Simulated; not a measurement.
Consider Au-Ti-Ti-Au stack of (100) layers.

The cell holds 4 atoms: 2 Au and 2 Ti. Cell: a = 2.870 Å, b = 2.870 Å, c = 36.200 Å, α = 90.0°, β = 90.0°, γ = 90.0°. Vacuum lies along c.

```xyz
4
Lattice="2.8703 0.0000 0.0000 0.0000 2.8703 0.0000 0.0000 0.0000 36.1998" Properties=species:S:1:pos:R:3
Au    0.0000    0.0000    5.7491
Ti    1.4352    1.4352    7.6272
Ti    0.0000    0.0000    9.5727
Au    1.4352    1.4352   11.4507
```

Computed with an electronic-structure code: DFT PBEsol, scalar-relativistic, plane waves, PAW; PAW set soft_1. Settings: cutoff 420 eV, 8×8×1 k-mesh, Methfessel-Paxton occupations, smearing width 0.2 eV, 12×12×1 scattering mesh, 2×2×1 q-mesh, PAW set soft 1. Values taken over the cell's volume include its vacuum. No spin–orbit coupling, which matters for Au. The structure is a hand-built model.

Question: Predict the Eliashberg function α²F against phonon energy.

λ = 2∫α²F(ω)/ω dω weights soft modes most: the lower half of the spectrum holds 27 % of the area but 57 % of λ. Twice the integral of α²F/ω over this curve gives λ = 0.23, half of it from below 13.4 meV. The most distinct maxima of the Eliashberg function α²F (α²F) lie at 6.9, 8.2, 14.0, 22.0 and 35.6 meV, the highest at 35.6 meV.

The Eliashberg function α²F has structure finer than the step of the table below, so its rows give means over 1 meV, whole bins alone (the curve runs from 0.154 to 39.3 meV). Peaks (meV: height): α²F 6.9: 0.127, 8.2: 0.159, 14.0: 0.0944, 22.0: 0.0949, 30.7: 0.0913, 35.6: 0.488; α²F tr 8.2: 0.0605, 14.0: 0.137, 22.4: 0.111, 25.1: 0.0896, 31.6: 0.116, 35.6: 0.254.

Table of Eliashberg function α²F by phonon energy; means over each step:

```tsv
phonon energy (meV)	α²F	α²F tr
1	2.1e-4	5.9e-5
2	0.00122	4.2e-4
3	0.00355	9.2e-4
4	0.0122	0.00251
5	0.0334	0.00767
6	0.0529	0.0271
7	0.0888	0.0442
8	0.102	0.0582
9	0.0461	0.0427
10	0.0226	0.0328
11	0.0115	0.0198
12	0.0136	0.0205
13	0.0267	0.0338
14	0.0546	0.0754
15	8.4e-4	0.00153
16	0.00104	5.3e-4
17	0.0130	0.00791
18	0.0270	0.0245
19	0.0270	0.0355
20	0.0335	0.0395
21	0.0411	0.0364
22	0.0818	0.0679
23	0.0446	0.0570
24	0.0374	0.0450
25	0.0645	0.0754
26	0.0742	0.0618
27	0.0730	0.0534
28	0.0782	0.0593
29	0.0795	0.0685
30	0.0875	0.0813
31	0.0833	0.0902
32	0.0559	0.0658
33	0.0437	0.0455
34	0.0616	0.0569
35	0.223	0.157
36	0.173	0.109
37	0.0431	0.0404
38	0.0319	0.00705
```

Cost of the run (DFPT phonons and electron-phonon coupling, PBEsol, TiAu, 4 atoms, k-mesh 8×8×1, cutoff 420 eV, q-mesh 2×2×1, dense mesh 12×12×1): 4.5 min of wall time on 4 threads of Arm Neoverse V2, shared host.

[Logs are printed without paths, hosts, clocks, repeated set-up lines and the standing remarks that a program may print on its own settings, such as how far it seeks lower states.]

[Hosts, paths, dates, database ids (printed as entryN), source tags and the programs' standing remarks are cut or masked in the printed files.]
